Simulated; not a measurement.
# Mg on W(100): change of the work function, part 3 of 5

Aim: the work function of W(100) at several coverages of Mg (hollow site), and the dipole that each adsorbate carries.

Plane-wave DFT, LDA, built-in PAW.

So far, work function, upper face (eV): step 2 (the clean slab) 4.42.

## 3. The covered slab, k-mesh 5×5×1, coverage 0.25 ML (continued)

Electrostatic potential energy in the ca plane at fractional y = 0.250, with atoms of W and Mg within 0.2 Å of it. With pseudopotentials it is smooth inside the atoms' cores, unlike the true potential.

Values in eV, 9 rows by 16 columns, each cell a mean:
```
  7   5  -3  -1   4  -2  -3   6   8   8   8   8   8   8   8   8
  8   3 -40 -32   2 -34 -38   4   9   9   8   8   8   8   8   8
  8   3 -46 -37   2 -39 -44   4   9   9   8   8   8   8   8   8
  7   5 -10  -6   4  -7  -9   6   8   8   8   8   8   8   8   8
  6   5   4   4   4   4   4   6   6   6   7   8   8   8   8   8
  7   5 -21 -15   4 -15 -20   4  -4  -9   5   7   8   8   8   8
  9   2 -50 -40   2 -41 -49   1 -29 -41   3   7   8   8   8   8
  8   4 -30 -22   4 -23 -29   3 -10 -17   4   7   8   8   8   8
  6   5   2   2   4   3   2   6   5   4   7   8   8   8   8   8
```
Columns run along c (16.0 Å, from fractional 0.30 to 0.91 of the cell; values clipped at the 3rd and 97th percentile), rows up along a (6.3 Å). Atoms in or near the plane, at fractional coordinates: W at (0.40, 0.25), W at (0.52, 0.25), W at (0.40, 0.75), W at (0.52, 0.75), Mg at (0.64, 0.25).

The relaxation took 7 steps and lowered the energy by 0.58 eV; the largest force on the free atoms ends at 0.017 eV/Å.

By hand: a sheet of dipoles makes a step −p/(ε₀A) in the electron's potential. With e/ε₀ = 180.95 V·Å, p = 0.1253 e·Å and A = 39.94 Å², that is −180.95 × (0.1253) / 39.94 = -0.568 eV, and the two vacuum levels of the run differ by -0.568 eV.

The covered face has 3.97 eV, -0.45 eV against the clean one; the bare back face has moved by -0.01 eV, a measure of how thin the slab is.

## 4. The covered slab, k-mesh 5×5×1, coverage 0.5 ML

System of this step: MgW10 (Mg/W(100)). The cell holds 22 atoms: 20 W and 2 Mg. Its edges and angles: a = 6.320 Å, b = 6.320 Å, c = 26.333 Å, α = 90.0°, β = 90.0°, γ = 90.0°. Vacuum lies along c.

Another coverage, to see how the dipoles act on each other as their distance changes.

input.yaml reads:

```yaml
crystal:
  lattice:
    - [6.32, 0.0, 0.0]
    - [0.0, 6.32, 0.0]
    - [0.0, 0.0, 26.3326620818]
  atoms:
    - { symbol: W, position: [0.0, 0.0, 0.3417808641] }
    - { symbol: W, position: [0.25, 0.25, 0.4017823935] }
    - { symbol: W, position: [0.0, 0.0, 0.4593839619] }
    - { symbol: W, position: [0.25, 0.25, 0.5206414826] }
    - { symbol: W, position: [0.0, 0.0, 0.5722133625] }
    - { symbol: W, position: [0.0, 0.5, 0.3417808641] }
    - { symbol: W, position: [0.25, 0.75, 0.4017823935] }
    - { symbol: W, position: [0.0, 0.5, 0.4593839619] }
    - { symbol: W, position: [0.25, 0.75, 0.5206414826] }
    - { symbol: W, position: [0.0, 0.5, 0.5722133625] }
    - { symbol: W, position: [0.5, 0.0, 0.3417808641] }
    - { symbol: W, position: [0.75, 0.25, 0.4017823935] }
    - { symbol: W, position: [0.5, 0.0, 0.4593839619] }
    - { symbol: W, position: [0.75, 0.25, 0.5206414826] }
    - { symbol: W, position: [0.5, 0.0, 0.5722133625] }
    - { symbol: W, position: [0.5, 0.5, 0.3417808641] }
    - { symbol: W, position: [0.75, 0.75, 0.4017823935] }
    - { symbol: W, position: [0.5, 0.5, 0.4593839619] }
    - { symbol: W, position: [0.75, 0.75, 0.5206414826] }
    - { symbol: W, position: [0.5, 0.5, 0.5722133625] }
    - { symbol: Mg, position: [0.25, 0.25, 0.6582191359] }
    - { symbol: Mg, position: [0.75, 0.75, 0.6582191359] }
kpoints:
  mp_grid: { grid: [5, 5, 1] }
hamiltonian:
  xc: lda
scf:
  occupations: { method: fermi_dirac, width: 0.1 }
  convergence: { dr2_threshold: 1.0e-08 }
efield:
  axis: 3
  dipole_correction: true
  ramp_position: 0.97
  ramp_width: 0.06
relax:
  f_tol: 0.02
  max_steps: 60
  constraints: [{ sites: [0, 1, 5, 6, 10, 11, 15, 16] }]
output:
  bader: true
  dos: { projected: true, e_range: [-8, 4] }
  write_potential: true
  write_density: true
  volumetric_format: npy
```

On the command line:

```console
$ dft run input.yaml --threads 8 --pin off --max-ram 12288MiB --backend cpu --events-out ev --progress --plain --runs-dir out
```

Numbers of over 12 decimals in the logs are rounded to 6 here.

The program printed:

```text
[...]
Crystal: 22 atoms, lattice volume = 1051.790 Å³
Basis set: ecut = 420 eV, 20549 PW (Γ)
Bands: 180, of which v1, the nominal top of the filled ones, is band 150 counted from 1 (149 counted from 0)
Symmetry: 16 space group operations
[...]
k-points: 6 of 25
[...]
SCF iter   1: F=—  HF=-206378.675013 eV  |F-HF|=—  |Δ(HF+E_count)|=         —  Δρ=8.63e-3  dr2=7.87e0  ethr=1.77e-3  p=0.335 e·Å  D=5.77e-2 V/Å  ΔV_dip=-1.52 eV  dr2_dipole=2.01e0  V_vac-E_F(+/−)=3.31/4.83 eV  ⟨swp⟩=11.3  Hψ=5650  notcnv=0
[...]
SCF iter  10: F=-206378.373802 eV  HF=-206378.373802 eV  |F-HF|=5.09e-9  |Δ(HF+E_count)|=   1.70e-8  Δρ=5.97e-7  dr2=9.32e-9  ethr=3.33e-12  p=0.280 e·Å  D=4.82e-2 V/Å  ΔV_dip=-1.27 eV  dr2_dipole=3.46e-10  V_vac-E_F(+/−)=3.28/4.55 eV  ⟨swp⟩=10.3  Hψ=8637  notcnv=0
SCF 1 converged in 10 iterations: F = -206378.373802 eV  dr2 = 9.32e-9
[...]
relax step   1: F+E_penalty+E_count = -206378.37380181 eV  Δ(F+E_penalty+E_count) = +0.000e0 eV  max|allowed force component| = 1.260e0 eV/Å  Δτ_max = 0.0000 Å  (10 SCF iters, accepted)
[...]
SCF iter  10: F=-206378.955502 eV  HF=-206378.955502 eV  |F-HF|=6.98e-10  |Δ(HF+E_count)|=   7.74e-9  Δρ=3.79e-7  dr2=3.23e-9  ethr=3.33e-12  p=0.267 e·Å  D=4.59e-2 V/Å  ΔV_dip=-1.21 eV  dr2_dipole=2.01e-13  V_vac-E_F(+/−)=3.33/4.54 eV  ⟨swp⟩=9.3  Hψ=8302  notcnv=0
SCF 2 converged in 10 iterations: F = -206378.955502 eV  dr2 = 3.23e-9
[...]
relax step   2: F+E_penalty+E_count = -206378.95550165 eV  Δ(F+E_penalty+E_count) = -5.817e-1 eV  max|allowed force component| = 7.747e-1 eV/Å  Δτ_max = 0.1970 Å  (10 SCF iters, accepted)
[...]
SCF iter   9: F=-206379.206310 eV  HF=-206379.206310 eV  |F-HF|=1.02e-9  |Δ(HF+E_count)|=   2.44e-8  Δρ=4.50e-7  dr2=3.64e-9  ethr=3.33e-12  p=0.237 e·Å  D=4.08e-2 V/Å  ΔV_dip=-1.07 eV  dr2_dipole=1.30e-10  V_vac-E_F(+/−)=3.46/4.53 eV  ⟨swp⟩=11.7  Hψ=8091  notcnv=0
SCF 3 converged in 9 iterations: F = -206379.206310 eV  dr2 = 3.64e-9
relax step   3: F+E_penalty+E_count = -206379.20631001 eV  Δ(F+E_penalty+E_count) = -2.508e-1 eV  max|allowed force component| = 1.563e-1 eV/Å  Δτ_max = 0.1950 Å  (9 SCF iters, accepted)
[...]
relax step   4: F+E_penalty+E_count = -206379.22138644 eV  Δ(F+E_penalty+E_count) = -1.508e-2 eV  max|allowed force component| = 1.742e-1 eV/Å  Δτ_max = 0.0901 Å  (9 SCF iters, accepted)
SCF iter   1: F=—  HF=-206379.233986 eV  |F-HF|=—  |Δ(HF+E_count)|=         —  Δρ=1.31e-3  dr2=1.06e-1  ethr=1.90e-4  p=0.231 e·Å  D=3.98e-2 V/Å  ΔV_dip=-1.05 eV  dr2_dipole=2.05e-2  V_vac-E_F(+/−)=3.49/4.54 eV  ⟨swp⟩=3.3  Hψ=1909  notcnv=0
[...]
SCF iter   8: F=-206379.228721 eV  HF=-206379.228721 eV  |F-HF|=8.73e-11  |Δ(HF+E_count)|=   1.20e-8  Δρ=3.73e-7  dr2=3.19e-9  ethr=3.33e-12  p=0.234 e·Å  D=4.03e-2 V/Å  ΔV_dip=-1.06 eV  dr2_dipole=5.76e-11  V_vac-E_F(+/−)=3.48/4.54 eV  ⟨swp⟩=12.5  Hψ=8438  notcnv=0
SCF 5 converged in 8 iterations: F = -206379.228721 eV  dr2 = 3.19e-9
relax step   5: F+E_penalty+E_count = -206379.22872084 eV  Δ(F+E_penalty+E_count) = -7.334e-3 eV  max|allowed force component| = 1.791e-2 eV/Å  Δτ_max = 0.0297 Å  (8 SCF iters, accepted)
[...]
SCF converged after 8 iterations
Free energy (F): -206379.228721 eV
[...]
Internal energy: -206378.492004 eV  (E = F + TS)
E sigma→0 (E₀):  -206378.860362 eV
Entropy (-TS):   -0.736717 eV (-33.487 meV/atom)
Fermi energy:    4.313254 eV
Dipole field:    D = 0.040288 V/Å  (p = 0.234175 e·Å, saw-weighted, corrected)
Work function:   Φ+ = 3.4774 eV   Φ− = 4.5382 eV
[...]
--- Forces (eV/Å), atoms counted from 1 ---
  atom   1  W      0.00000000    -0.00000000     1.87084818
  atom   2  W     -0.00000000     0.00000000    -1.87849608
  atom   3  W      0.00000000    -0.00000000     0.01206917
  atom   4  W     -0.00000000     0.00000000    -0.00875294
  atom   5  W     -0.00000000     0.00000000     0.00668693
  atom   6  W      0.00000000    -0.00000000     1.87084818
  atom   7  W     -0.00000000     0.00000000    -1.87126456
  atom   8  W      0.00000000    -0.00000000     0.01206917
  atom   9  W     -0.00000000     0.00000000    -0.01791185
  atom  10  W      0.00000000    -0.00000000     0.00668693
  atom  11  W      0.00000000    -0.00000000     1.87084818
  atom  12  W     -0.00000000     0.00000000    -1.87126456
  atom  13  W      0.00000000    -0.00000000     0.01206917
  atom  14  W     -0.00000000     0.00000000    -0.01791185
  atom  15  W      0.00000000    -0.00000000     0.00668693
  atom  16  W      0.00000000    -0.00000000     1.87084818
  atom  17  W     -0.00000000     0.00000000    -1.87849608
  atom  18  W      0.00000000    -0.00000000     0.01206917
  atom  19  W     -0.00000000     0.00000000    -0.00875294
  atom  20  W     -0.00000000     0.00000000     0.00668693
  atom  21  Mg    -0.00000000     0.00000000    -0.00252956
  atom  22  Mg    -0.00000000     0.00000000    -0.00252956
  max |Σ_I F_I| component: 5.07e-4 eV/Å
--- Band table (eV; the first three rows and the last of 6) ---
  k-point 0: bands = [... 146 lower, 4.3151, 4.3306, 4.3680, 4.3733, 4.3733, 4.5425, 5.0592, 5.0592, ... 26 higher]
  k-point 1: bands = [... 146 lower, 4.3137, 4.3321, 4.4748, 4.4979, 4.7371, 4.7419, 4.8365, 4.9218, ... 26 higher]
  k-point 2: bands = [... 146 lower, 4.1012, 4.1516, 4.2117, 4.3383, 4.3396, 4.5421, 4.7464, 4.7617, ... 26 higher]
  k-point 5: bands = [... 146 lower, 3.8934, 3.9421, 4.0443, 4.0619, 4.1100, 4.1188, 4.1200, 4.2476, ... 26 higher]
--- Relaxed structure (5 steps of the walk, 5 accepted, 0 SCFs on fresh bases) ---
  F+E_penalty+E_count = -206379.22872084 eV   max|allowed force component| = 1.791e-2 eV/Å
  atoms:
    - { symbol: W, position: [0.0, 0.0, 0.341781] }
    - { symbol: W, position: [0.250000, 0.250000, 0.401782] }
    - { symbol: W, position: [2.8746901715557793e-19, 0, 0.459739] }
    - { symbol: W, position: [0.250000, 0.250000, 0.519962] }
    - { symbol: W, position: [1.5848497245223406e-18, 0, 0.574171] }
    - { symbol: W, position: [0.0, 0.500000, 0.341781] }
    - { symbol: W, position: [0.250000, 0.75, 0.401782] }
    - { symbol: W, position: [2.8746901715557745e-19, 0.500000, 0.459739] }
    - { symbol: W, position: [0.250000, 0.75, 0.520390] }
    - { symbol: W, position: [1.5848497245223406e-18, 0.500000, 0.574171] }
    - { symbol: W, position: [0.500000, 0.0, 0.341781] }
    - { symbol: W, position: [0.75, 0.250000, 0.401782] }
    - { symbol: W, position: [0.500000, 0, 0.459739] }
    - { symbol: W, position: [0.75, 0.250000, 0.520390] }
    - { symbol: W, position: [0.500000, 0, 0.574171] }
    - { symbol: W, position: [0.500000, 0.500000, 0.341781] }
    - { symbol: W, position: [0.75, 0.75, 0.401782] }
    - { symbol: W, position: [0.500000, 0.500000, 0.459739] }
    - { symbol: W, position: [0.75, 0.75, 0.519962] }
    - { symbol: W, position: [0.500000, 0.500000, 0.574171] }
    - { symbol: Mg, position: [0.250000, 0.250000, 0.641041] }
    - { symbol: Mg, position: [0.75, 0.75, 0.641041] }
--- Bader charges: 22 sites ---
  site symbol  charge [e]  shift [e]
     0      W     -0.0751     0.0000
     1      W      0.0488     0.0000
     2      W      0.0642     0.0000
     3      W      0.0202     0.0000
     4      W     -0.5473     0.0001
     5      W     -0.0751     0.0000
     6      W      0.0434     0.0000
     7      W      0.0642     0.0000
     8      W      0.0137     0.0000
     9      W     -0.5473     0.0001
    10      W     -0.0751     0.0000
    11      W      0.0434     0.0000
    12      W      0.0642     0.0000
    13      W      0.0137     0.0000
    14      W     -0.5474     0.0001
    15      W     -0.0751     0.0000
    16      W      0.0488     0.0000
    17      W      0.0642     0.0000
    18      W      0.0202     0.0000
    19      W     -0.5473     0.0001
    20     Mg      0.9905     0.0001
    21     Mg      0.9906     0.0001
  estimated error of the sums over rays = 6.8e-4 e
```

Run time: 2.3 min. Hardware: 8 threads of Arm Neoverse V2, shared host; peak memory 5.2 GiB; 18 min of CPU time.

Relaxation path:

```
step  energy less that of the first step (eV)  largest force component (eV/Å)
   1                                   0.0000                          1.2605
   2                                  -0.5817                          0.7747
   3                                  -0.8325                          0.1563
   4                                  -0.8476                          0.1742
   5                                  -0.8549                          0.0179
```

The run keeps the 16 symmetry operations that it works with, so distortions that break them were not tested.

The atoms that moved most (Å):

```
atom     dx     dy      dz  length
Mg21  0.000  0.000  -0.452   0.452
Mg22  0.000  0.000  -0.452   0.452
  W5  0.000  0.000   0.052   0.052
 W10  0.000  0.000   0.052   0.052
 W15  0.000  0.000   0.052   0.052
 W20  0.000  0.000   0.052   0.052
 W19  0.000  0.000  -0.018   0.018
  W4  0.000  0.000  -0.018   0.018
```

The relaxed structure:

```xyz
22
Lattice="6.3200 0.0000 0.0000 0.0000 6.3200 0.0000 0.0000 0.0000 26.3327" Properties=species:S:1:pos:R:3
W     0.0000    0.0000    9.0000
W     1.5800    1.5800   10.5800
W     0.0000    0.0000   12.1062
W     1.5800    1.5800   13.6920
W     0.0000    0.0000   15.1195
W     0.0000    3.1600    9.0000
W     1.5800    4.7400   10.5800
W     0.0000    3.1600   12.1062
W     1.5800    4.7400   13.7033
W     0.0000    3.1600   15.1195
W     3.1600    0.0000    9.0000
W     4.7400    1.5800   10.5800
W     3.1600    0.0000   12.1062
W     4.7400    1.5800   13.7033
W     3.1600    0.0000   15.1195
W     3.1600    3.1600    9.0000
W     4.7400    4.7400   10.5800
W     3.1600    3.1600   12.1062
W     4.7400    4.7400   13.6920
W     3.1600    3.1600   15.1195
Mg    1.5800    1.5800   16.8803
Mg    4.7400    4.7400   16.8803
```

Numbers from this step:

```
energy at zero smearing        : -206378.8604 eV
work function, upper face      : 3.477 eV
work function, lower face      : 4.538 eV
dipole along the normal        : 0.2342 e·Å
step between the vacuum levels : -1.061 eV
```

The density of states has structure finer than the step of the table below, so its rows give means over 0.25 eV, whole bins alone (the curve runs from -8 to 1.98 eV). Peaks (eV: height): -4.180: 74.4, -3.940: 40.5, -3.100: 59.9, -2.710: 42.6, -2.590: 44.9, -2.350: 43.1, -2.140: 44.8.

Density of states against energy, zero at the Fermi level; means over each step:

```
energy (eV)  density of states (states/eV a cell)
      -7.75                                  1.35
      -7.50                                 0.810
      -7.25                                 0.350
      -7.00                                  3.97
      -6.75                                  3.09
      -6.50                                  2.07
      -6.25                                  4.93
      -6.00                                  7.54
      -5.75                                  7.22
      -5.50                                  10.6
      -5.25                                  15.0
      -5.00                                  17.3
      -4.75                                  13.3
      -4.50                                  16.2
      -4.25                                  28.5
      -4.00                                  24.2
      -3.75                                  9.69
      -3.50                                  12.0
      -3.25                                  18.4
      -3.00                                  30.9
      -2.75                                  22.1
      -2.50                                  30.2
      -2.25                                  32.3
      -2.00                                  26.4
      -1.75                                  20.8
      -1.50                                  24.2
      -1.25                                  20.4
      -1.00                                  12.1
      -0.75                                  17.3
      -0.50                                  24.1
      -0.25                                  21.3
       0.00                                  24.2
       0.25                                  16.3
       0.50                                  16.6
       0.75                                  23.9
       1.00                                  19.9
       1.25                                  19.4
       1.50                                  23.3
       1.75                                  26.4
```

Projected DOS per atom over height of the atomic layer and energy from the Fermi level. Layers: W4 W4 W4 W4 W4 Mg2 from below.

Values in states/eV, 22 rows by 6 columns, each cell a mean:
```
1.54 1.22 1.08 1.10 0.65 0.19
1.59 0.90 0.98 0.63 0.72 0.08
1.50 0.61 1.02 0.54 1.31 0.08
1.22 0.40 0.49 0.32 1.01 0.18
2.31 0.40 0.54 0.44 1.63 0.24
1.97 0.69 0.49 0.74 2.00 0.16
0.74 0.49 0.33 0.57 0.98 0.28
1.35 0.92 0.94 0.93 1.11 0.24
1.28 0.98 1.04 0.89 1.17 0.34
1.46 1.22 1.23 1.28 1.68 0.48
1.11 1.40 1.15 1.33 1.07 0.18
0.59 1.28 1.16 1.33 0.93 0.11
0.42 0.83 0.63 0.78 0.49 0.06
1.37 1.56 1.23 1.18 0.86 0.07
0.29 0.61 0.85 0.91 0.81 0.19
0.39 0.89 1.26 0.98 0.59 0.15
0.22 0.66 0.93 0.69 0.31 0.04
0.15 0.40 0.49 0.41 0.20 0.02
0.11 0.22 0.19 0.21 0.16 0.03
0.11 0.23 0.21 0.22 0.16 0.03
0.01 0.04 0.06 0.04 0.02 0.00
0.03 0.09 0.14 0.10 0.04 0.00
```
Columns: height of the atomic layer (Å) from 9 to 16.9 (not evenly spaced); rows upwards: energy from the Fermi level (eV) from -7.96 to 1.95.

The relaxation took 5 steps and lowered the energy by 0.85 eV; the largest force on the free atoms ends at 0.018 eV/Å.

The covered face has 3.48 eV, -0.94 eV against the clean one; the bare back face has moved by -0.00 eV, a measure of how thin the slab is.

(Part 3 of 5 ends here.)

[Logs are printed without paths, hosts, clocks, repeated set-up lines and the standing remarks that a program may print on its own settings, such as how far it seeks lower states.]

[Hosts, paths, dates, database ids (printed as entryN), source tags and the programs' standing remarks are cut or masked in the printed files.]

[Maps of the electrostatic potential energy from the program leave out the sawtooth potential of an applied field or a dipole correction, so their vacuum need not be flat; planar profiles and work functions include it.]

[The density of states shown here was stored with 400 of the rows of the run's finer table, so its peaks can read low, often by over a quarter, or be missed, and its means over a window can be off by a tenth or more.]
